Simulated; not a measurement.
## Ionisation potential and electron affinity of Ge2MoN4 (monolayer)

Aim: where the band edges of Ge2MoN4 (monolayer) lie below the vacuum, level by level.

Main program and level: unnamed code; density functionals and G0W0, plane waves, PAW, Coulomb interaction cut off across the vacuum.

### Step 1. Set-up

The cell holds 7 atoms: 1 Mo, 4 N and 2 Ge. Its edges and angles: a = 2.974 Å, b = 2.974 Å, c = 37.700 Å, α = 90.0°, β = 90.0°, γ = 120.0°. Vacuum lies along c.

The structure was relaxed with LDA. The runs that relaxed it are not among those shown. The Coulomb interaction is cut off across the vacuum.

### Step 2. LDA, 9×9×1 mesh

Levels along a band path, at the cheap level, show where the edges lie and whether the meshes to come will hold them.

This step: DFT, LDA, plane waves, PAW; PAW set soft_1.

Input file input.yaml:

```yaml
crystal:
  lattice:
    - [2.9743497379, 0.0, 0.0]
    - [-1.4871748689, 2.5758624327, 0.0]
    - [0.0, 0.0, 37.7]
  atoms:
    - { symbol: Mo, position: [0.0, 0.0, 0.5] }
    - { symbol: "N", position: [0.3333333333, 0.6666666667, 0.5317146755] }
    - { symbol: "N", position: [0.3333333333, 0.6666666667, 0.4682853245] }
    - { symbol: Ge, position: [0.3333333333, 0.6666666667, 0.5806690192] }
    - { symbol: Ge, position: [0.3333333333, 0.6666666667, 0.4193309808] }
    - { symbol: "N", position: [0.6666666667, 0.3333333333, 0.5964224723] }
    - { symbol: "N", position: [0.6666666667, 0.3333333333, 0.4035775277] }
  periodic: [true, true, false]
kpoints:
  mp_grid: { grid: [9, 9, 1] }
  band_path:
    path:
      - [0, 0, 0]
      - [0.5, 0, 0]
      - [0.3333333333333, 0.3333333333333, 0]
      - [0, 0, 0]
    npoints: 10
hamiltonian:
  xc: lda
  pseudopotentials: { kind: paw, paw: { folder: soft_1 }, xc_functional: pbe }
scf:
  occupations: { method: fermi_dirac, width: 0.02 }
  n_extra_bands: 6
output:
  eigenvalues: true
  write_density: true
  write_potential: true
  elf: true
  volumetric_format: npy
```

The run is started by

```sh
dft run input.yaml --threads 4 --pin off --max-ram 17510MiB --backend cpu --events-out ev --progress --plain --runs-dir out
```

Numbers of over 12 decimals in the logs are rounded to 6 here.

What it wrote:

```text
scf.n_extra_bands = 6 over 31 filled bands (N_el = 62.0): the run solves 37 bands
Engine: dft, aarch64-unknown-linux-gnu
Pseudopotentials: kind: paw
Pseudopotential: Mo, paw, valence charge 14, recommended cutoff 420 eV (normal), soft_1/Mo.paw
Pseudopotential: N, paw, valence charge 5, recommended cutoff 420 eV (normal), soft_1/N.paw
Pseudopotential: Ge, paw, valence charge 14, recommended cutoff 420 eV (normal), soft_1/Ge.paw
Functional definition: SPW92
  exchange = slater_x
  correlation = pw_c
Crystal: 7 atoms, lattice volume = 288.839 Å³
Basis set: ecut = 420 eV, 5513 PW (Γ)
Bands: 37, of which v1, the nominal top of the filled ones, is band 31 counted from 1 (30 counted from 0)
Symmetry: 12 space group operations
Space group: P-6m2 (ITA 187), of the structure as read, at distance tolerance 6.6e-5 Å
k-points: 12 of 81 (time reversal used)
Non-local potential: Mo, projectors of the file, l = 0: 3, l = 1: 2, l = 2: 2, l = 3: 1
Non-local potential: N, projectors of the file, l = 0: 2, l = 1: 2, l = 2: 1
Non-local potential: Ge, projectors of the file, l = 0: 2, l = 1: 2, l = 2: 3, l = 3: 1
PAW form: soft (Blöchl's): semilocal exchange-correlation on the pseudo side does not see the compensation charge
PAW frozen core: Mo, regenerated for the run's functional, and the local potential with it (the file was generated under x = pbe(κ = 0.804, μ = 0.219515), c = pbe(β = 0.066725))
PAW frozen core: N, regenerated for the run's functional, and the local potential with it (the file was generated under x = pbe(κ = 0.804, μ = 0.219515), c = pbe(β = 0.066725))
PAW frozen core: Ge, regenerated for the run's functional, and the local potential with it (the file was generated under x = pbe(κ = 0.804, μ = 0.219515), c = pbe(β = 0.066725))
PAW one-centre angular grid: Mo, 590 points (default); XC on 64 Gauss nodes
PAW one-centre angular grid: N, 110 points (default); XC on 64 Gauss nodes
PAW one-centre angular grid: Ge, 590 points (default); XC on 64 Gauss nodes
Initial density: superposition of atomic densities (neutral atoms: chi_scale 0, normalization atom)
Initial wavefunctions: pseudopotential atomic-orbital guess
Functional: x = slater, c = lda
SCF iter   1: F=—  HF=-14781.401486 eV  |F-HF|=—  |Δ(HF+E_count)|=         —  Δρ=9.97e-2  dr2=3.37e1  ethr=3.10e-3  ⟨swp⟩=13.2  Hψ=3016  notcnv=0
preconditioner: auto → Resta (q_TF=auto, 2.111 Å⁻¹)  ε∞=1.8  [insulator: Δε(μ)=1.239 eV  Ē_g=18.149 eV  σ=0.020 eV  W_gap=1.00  n_scr=24 (ndim 8)  ℏωp=16.1 eV  f_vac=0.716  D(μ)=0.00/eV (n_scr^D=0)  ε∞_Penn≈1.8  vacuum switching on, ρ_ref=2.4e-2 e/Å³]
SCF iter   2: F=—  HF=-14775.522619 eV  |F-HF|=—  |Δ(HF+E_count)|=    5.88e0  Δρ=6.89e-2  dr2=2.15e1  ethr=3.10e-3  ⟨swp⟩=5.7  Hψ=1529  notcnv=0  defer=23
preconditioner: auto → LDOS  [insulator: Δε(μ)=0.187 eV  Ē_g=16.779 eV  σ=0.020 eV  W_gap=0.83  n_scr=24 (ndim 8)  ℏωp=16.1 eV  f_vac=0.721  D(μ)=1.03/eV (n_scr^D=8)  ε∞_Penn≈1.9  β→1.0]
SCF iter   3: F=—  HF=-14772.586532 eV  |F-HF|=—  |Δ(HF+E_count)|=    2.94e0  Δρ=1.57e-2  dr2=7.32e-1  ethr=3.10e-3  ⟨swp⟩=4.8  Hψ=1260  notcnv=0  defer=17
SCF iter   4: F=—  HF=-14772.573494 eV  |F-HF|=—  |Δ(HF+E_count)|=   1.30e-2  Δρ=1.20e-2  dr2=8.74e-1  ethr=1.18e-3  ⟨swp⟩=4.7  Hψ=1152  notcnv=0  defer=17
SCF iter   5: F=—  HF=-14772.446066 eV  |F-HF|=—  |Δ(HF+E_count)|=   1.27e-1  Δρ=4.82e-3  dr2=2.36e-1  ethr=1.18e-3  ⟨swp⟩=4.8  Hψ=916  notcnv=0  defer=18
SCF iter   6: F=—  HF=-14772.411682 eV  |F-HF|=—  |Δ(HF+E_count)|=   3.44e-2  Δρ=1.75e-3  dr2=3.29e-2  ethr=3.81e-4  ⟨swp⟩=3.8  Hψ=785  notcnv=0  defer=19
SCF iter   7: F=—  HF=-14772.407780 eV  |F-HF|=—  |Δ(HF+E_count)|=   3.90e-3  Δρ=4.73e-4  dr2=6.63e-4  ethr=5.30e-5  ⟨swp⟩=4.8  Hψ=940  notcnv=0  defer=19
SCF iter   8: F=—  HF=-14772.408015 eV  |F-HF|=—  |Δ(HF+E_count)|=   2.34e-4  Δρ=1.79e-4  dr2=1.05e-4  ethr=1.07e-6  ⟨swp⟩=3.6  Hψ=1091  notcnv=0  defer=19
SCF iter   9: F=—  HF=-14772.408004 eV  |F-HF|=—  |Δ(HF+E_count)|=   1.07e-5  Δρ=8.36e-5  dr2=2.84e-5  ethr=1.70e-7  ⟨swp⟩=3.8  Hψ=1102  notcnv=0  defer=19
SCF iter  10: F=—  HF=-14772.408143 eV  |F-HF|=—  |Δ(HF+E_count)|=   1.39e-4  Δρ=2.03e-5  dr2=1.89e-6  ethr=4.59e-8  ⟨swp⟩=2.8  Hψ=893  notcnv=0  defer=19
SCF iter  11: F=-14772.408143 eV  HF=-14772.408143 eV  |F-HF|=3.61e-8  |Δ(HF+E_count)|=   1.08e-7  Δρ=4.99e-6  dr2=7.16e-8  ethr=1.61e-10  ⟨swp⟩=16.8  Hψ=2888  notcnv=0
SCF 1 converged in 11 iterations: F = -14772.408143 eV  dr2 = 7.16e-8
[...]
NSCF: frozen V_eff on 31 k-points
WARN: The output density's exchange-correlation potential varies sharply where the density is thin. Do not read a vacuum level from v_tot or v_xc, or from such a field of the output density. On a cell that repeats whose density bears no net charge and no dipole along the vacuum's axis use v_es (v_loc + v_h of the components); under efield.dipole_correction with no amplitude use v_es + v_field, which holds any externa [...]
SCF converged after 11 iterations
Free energy (F): -14772.408143 eV
Harris-Foulkes:  -14772.408143 eV  (|F-HF|=3.61e-8)
Internal energy: -14772.408143 eV  (E = F + TS)
E sigma→0 (E₀):  -14772.408143 eV
Fermi energy:    -5.206498 eV
--- Per-component energies (eV) ---
  E_band       = -1456.204482
  E_kinetic    = 1126.408261
  E_local      = -297718.050107  (includes V_loc(G=0)·N_el)
  E_nonlocal   = 750.889148
  E_hartree    = 147945.856631
  E_xc         = -552.337600
  E_vxc        = -649.525221  (∫ρ·V_xc dr)
  E_paw        = -7455.474978  (= ΣΔE_a)
  E_vpaw       = -857.659868  (= ΣTr[D̂ρ^β])
  E_aug_tail   = 0.003548  (compensation charges beyond the density's cutoff)
  E_ewald      = 141125.687310
  E_core_change = 4.609645  (= ΣΔE_core)
  E_smearing   = -0.000000  (= −TS)
  E_closure    = 0.000000  (closes the sum)
  Σ components = -14772.408143   (vs F -14772.408143, Δ=0.00e0)
--- Band table (eV; the first three rows and the last of 12) ---
  k-point 0: bands = [... 27 lower, -8.5023, -8.5023, -7.7114, -5.7120, -3.3876, -3.3225, -2.9656, -2.9656, ... 2 higher]
  k-point 1: bands = [... 27 lower, -8.8115, -8.7065, -7.5370, -5.8225, -3.6103, -3.2837, -2.9674, -2.6342, ... 2 higher]
  k-point 2: bands = [... 27 lower, -9.1534, -9.0869, -7.7108, -6.5961, -3.4042, -3.1203, -3.0142, -1.9072, ... 2 higher]
  k-point 11: bands = [... 27 lower, -8.6922, -8.3733, -8.1519, -6.4251, -4.6876, -2.3215, -1.5596, -0.9734, ... 2 higher]
```

The job ended after 19 s (4 threads of Arm Neoverse N1, shared host; peak memory 0.68 GiB; 74 s of CPU time).

This step gave:

```yaml
filled_bands: 31
gap: 1.010 eV
valence_top_at: k = (0.050, 0.000, 0.000)
conduction_bottom_at: K
least_direct_gap: 1.738 eV
cell_height: 37.70 Å
thickness_between_outer_atoms: 7.270 Å
ionisation_potential_top_face: 5.697 eV
electron_affinity_top_face: 4.687 eV
```

The gap is indirect, with the least direct gap 0.73 eV higher.

Table of planar mean of the electrostatic potential energy by height above the sheet's middle:

height above the sheet's middle (Å), planar mean of the electrostatic potential energy (eV) and a bar from the least value:
```
       -7        0.0 ##############################
       -6        0.0 ##############################
       -5       -0.4 ##############################
       -4      -11.2 ##################
       -3      -17.1 ###########
       -2       -5.7 ########################
       -1      -14.0 ###############
        0      -27.2 
        1      -14.0 ###############
        2       -5.7 ########################
        3      -17.1 ###########
        4      -11.2 ##################
        5       -0.4 ##############################
        6        0.0 ##############################
        7        0.0 ##############################
```

### Step 3. HSE06, 6×6×1 mesh

HSE06 mixes in a quarter of exact exchange at short range. Exchange couples all pairs of k points, which makes a full band path dear, so levels are read on the mesh and at chosen points.

This step: DFT, HSE06, plane waves, PAW; PAW set soft_1.

input.yaml, the sections that differ from step 2:

```yaml
kpoints:
  mp_grid: { grid: [6, 6, 1] }
  band_path:
    path:
      - [0.0, 0.0, 0.0]
      - [0.5, 0.0, 0.0]
      - [0.3333333333, 0.3333333333, 0.0]
      - [0.05, 0.0, 0.0]
    npoints: 1
hamiltonian:
  xc: hse06
  pseudopotentials: { kind: paw, paw: { folder: soft_1 } }
scf:
  occupations: { method: fixed }
  n_extra_bands: 6
  convergence: { dr2_threshold: 1.0e-10 }
# crystal, output: as in step 2
```

What it wrote:

```text
[...]
davidson cushion auto → on  (no smearing: the cushion is to keep the highest requested band from converging to the state above it; pin scf.eigensolver.cushion to override)
Crystal: 7 atoms, lattice volume = 288.839 Å³
Basis set: ecut = 420 eV, 5513 PW (Γ)
Bands: 37, of which v1, the nominal top of the filled ones, is band 31 counted from 1 (30 counted from 0)
Symmetry: 12 space group operations
[...]
k-points: 7 of 36 (time reversal used)
[...]
iter 1 solved again at ethr=5.90e-2 eV; its pass at ethr=1.00e-1 eV (dr2=3.66e1 eV) is discarded
[...]
SCF iter  11: F=-15083.320168 eV  HF=-15083.320168 eV  |F-HF|=4.93e-7  |Δ(HF+E_count)|=   4.05e-5  Δρ=2.38e-5  dr2=1.06e-6  ethr=3.56e-7  ⟨swp⟩=3.0  Hψ=618  notcnv=0
SCF 1 stopped early in 11 iterations: F = -15083.320168 eV  dr2 = 1.06e-6
[...]
NSCF: frozen V_eff on 4 k-points
[...]
hybrid SCF converged: 2 outer / 15 inner (+11 warm-up), last move |dexx| = 2.38e-6 eV, tail = 3.76e-8 eV
Stability not checked: this state was not tested for a lower state beside it, because the functional holds exact exchange (a hybrid, or Hartree-Fock), whose exchange loop this test does not read (fock_operator; see scf.lower_state_search)
Free energy (F): -15086.811326 eV
Frozen-core exchange: fock
[...]
Internal energy: -15086.811326 eV  (E = F + TS)
E sigma→0 (E₀):  -15086.811326 eV
Fermi energy:    -5.814765 eV
[...]
--- Band table (eV; the first three rows and the last of 7) ---
  k-point 0: bands = [... 27 lower, -8.9940, -8.9940, -8.2167, -5.8148, -2.5368, -2.3753, -2.1754, -2.1754, ... 2 higher]
  k-point 1: bands = [... 27 lower, -9.5447, -9.4607, -8.1270, -6.4219, -2.7948, -2.3617, -2.3452, -1.3816, ... 2 higher]
  k-point 2: bands = [... 27 lower, -9.6430, -9.1963, -8.4314, -7.3219, -2.5994, -2.5392, -2.0855, -1.1048, ... 2 higher]
  k-point 6: bands = [... 27 lower, -9.2887, -9.1540, -8.8653, -6.5365, -4.4247, -1.4732, -0.5409, 0.0310, ... 2 higher]
  the weakly bound empty levels are not read free of the cell's end (exact_exchange)
```

Elapsed: 2.4 min, on 4 threads; peak memory 4.1 GiB; 9.1 min of CPU time.

Numbers from this step:

```yaml
gap: 1.390 eV
valence_top_at: Γ
conduction_bottom_at: K
least_direct_gap: 2.112 eV
cell_height: 37.70 Å
thickness_between_outer_atoms: 7.270 Å
ionisation_potential_top_face: 5.815 eV
electron_affinity_top_face: 4.425 eV
exact_exchange_fraction: 0.25
```

The gap stands +0.38 eV against LDA.

### Step 4. PBE0, 6×6×1 mesh

PBE0 keeps its quarter of exact exchange at all distances, which suits crystals with ε∞ near 4 best.

This step: DFT, PBE0, plane waves, PAW; PAW set soft_1.

Changes to input.yaml since step 3:

```diff
@@ -24,3 +24,3 @@
 hamiltonian:
-  xc: hse06
+  xc: pbe0
   pseudopotentials: { kind: paw, paw: { folder: soft_1 } }
@@ -29,3 +29,2 @@
   n_extra_bands: 6
-  convergence: { dr2_threshold: 1.0e-10 }
 output:
```

What it wrote:

```text
[...]
Crystal: 7 atoms, lattice volume = 288.839 Å³
Basis set: ecut = 420 eV, 5513 PW (Γ)
Bands: 37, of which v1, the nominal top of the filled ones, is band 31 counted from 1 (30 counted from 0)
Symmetry: 12 space group operations
[...]
k-points: 7 of 36 (time reversal used)
[...]
k-point 0: bands = [... 27 lower, -9.3781, -9.3781, -8.6081, -6.1691, -2.1900, -2.0202, -1.8167, -1.8167, ... 2 higher]
  k-point 1: bands = [... 27 lower, -9.9417, -9.8518, -8.5159, -6.7992, -2.4441, -2.0014, -1.9852, -1.0096, ... 2 higher]
  k-point 2: bands = [... 27 lower, -10.0533, -9.5966, -8.8260, -7.7155, -2.2358, -2.1814, -1.7194, -0.7346, ... 2 higher]
  k-point 6: bands = [... 27 lower, -9.6910, -9.5591, -9.2651, -6.8829, -4.1205, -1.1024, -0.1600, 0.4046, ... 2 higher]
  the weakly bound empty levels are not read free of the cell's end (exact_exchange)
[key lines of the parts left out:]
Free energy (F): -15086.665412 eV
Fermi energy:    -6.169117 eV
```

It took 2.4 min on 4 threads; peak memory 4.1 GiB; 9.1 min of CPU time.

Numbers from this step:

- gap: 2.049 eV
- valence top at: Γ
- conduction bottom at: K
- least direct gap: 2.762 eV
- ionisation potential (top face): 6.169 eV
- electron affinity (top face): 4.120 eV

The gap stands +1.04 eV against LDA.

### Step 5. G0W0@LDA, 87 bands, 6×6×1 mesh

G0W0 replaces the xc potential by the self-energy, built once from these orbitals. Only a window of levels is corrected, while the sums run over the empty bands that the input names. This step takes PAW set soft_1 files.

This step: G0W0 on LDA, plane waves, PAW; PAW set soft_1.

Changes to input.yaml since step 4:

```diff
@@ -16,20 +16,12 @@
   mp_grid: { grid: [6, 6, 1] }
-  band_path:
-    path:
-      - [0.0, 0.0, 0.0]
-      - [0.5, 0.0, 0.0]
-      - [0.3333333333, 0.3333333333, 0.0]
-      - [0.05, 0.0, 0.0]
-    npoints: 1
 hamiltonian:
-  xc: pbe0
-  pseudopotentials: { kind: paw, paw: { folder: soft_1 } }
+  xc: lda
+  pseudopotentials: { kind: paw, paw: { folder: soft_1 }, xc_functional: pbe }
 scf:
   occupations: { method: fixed }
-  n_extra_bands: 6
-output:
-  eigenvalues: true
-  write_density: true
-  write_potential: true
-  elf: true
-  volumetric_format: npy
+gw:
+  n_empty_bands: 56
+  ecut_chi: 19.5
+  qp_bands: [v2, c2]
+  qp_kpoints: band_edges
+  screening: { model: contour_deformation }
```

What it wrote:

```text
[...]
Crystal: 7 atoms, lattice volume = 288.839 Å³
Basis set: ecut = 420 eV, 5513 PW (Γ)
Bands: 38, of which v1, the nominal top of the filled ones, is band 31 counted from 1 (30 counted from 0)
Symmetry: 12 space group operations
[...]
k-points: 7 of 36 (time reversal used)
[...]
5    33     -2.6814   -16.1807    -4.0048   -22.3492  0.7436    -0.5692    -0.5177  root
     6    30     -8.1526   -21.3876     3.7779   -17.4427  0.7537    -8.3199    -8.3196  root
     6    31     -6.4291   -20.6598     1.5398   -20.2328  0.7646    -5.3347    -5.3163  root
     6    32     -4.6960   -17.0088    -2.5504   -21.3226  0.7592    -2.8104    -2.9326  root ?
     6    33     -2.3246   -15.6733    -4.1677   -21.9759  0.7440    -0.2277    -0.1897  root
[key lines of the parts left out:]
SCF converged after 11 iterations
Free energy (F): -14772.405742 eV
Fermi energy:    -5.717392 eV
```

Run time: 43 s. Hardware: 4 threads; peak memory 0.85 GiB; 2.7 min of CPU time.

Numbers from this step:

| Quantity | Value |
| --- | --- |
| bands summed | 87 |
| plane waves in the screening matrix | 27 |
| G0W0 gap on the mesh | 1.775 eV |
| k of the valence top | 0, 0, 0 |
| k of the conduction bottom | 0.3333, 0.3333, 0 |
| starting gap on the mesh | 1.021 eV |
| least direct G0W0 gap on the computed points | 2.384 eV |

The gap on the mesh goes from 1.02 eV to 1.78 eV, a correction of +0.75 eV. The program marks an edge row as in doubt. Between the two edge states, bare exchange in place of the xc potential would open the gap by 4.60 eV, and correlation takes back 3.84 eV.

(Continued in part 2 of 2.)

[Paths, hosts, dates, memory and timing lines, banners, echoed tables and standing remarks are left out of the program output.]

[Logs are printed without paths, hosts, clocks, repeated set-up lines and the standing remarks that a program may print on its own settings, such as how far it seeks lower states.]

[Runs of the session that timed out or met a known fault of the program may be left out.]

[Cells called generated may have been cut or substituted from an entry of the Crystallography Open Database or the Materials Project.]

[Hosts, paths, dates, database ids (printed as entryN), source tags and the programs' standing remarks are cut or masked in the printed files.]
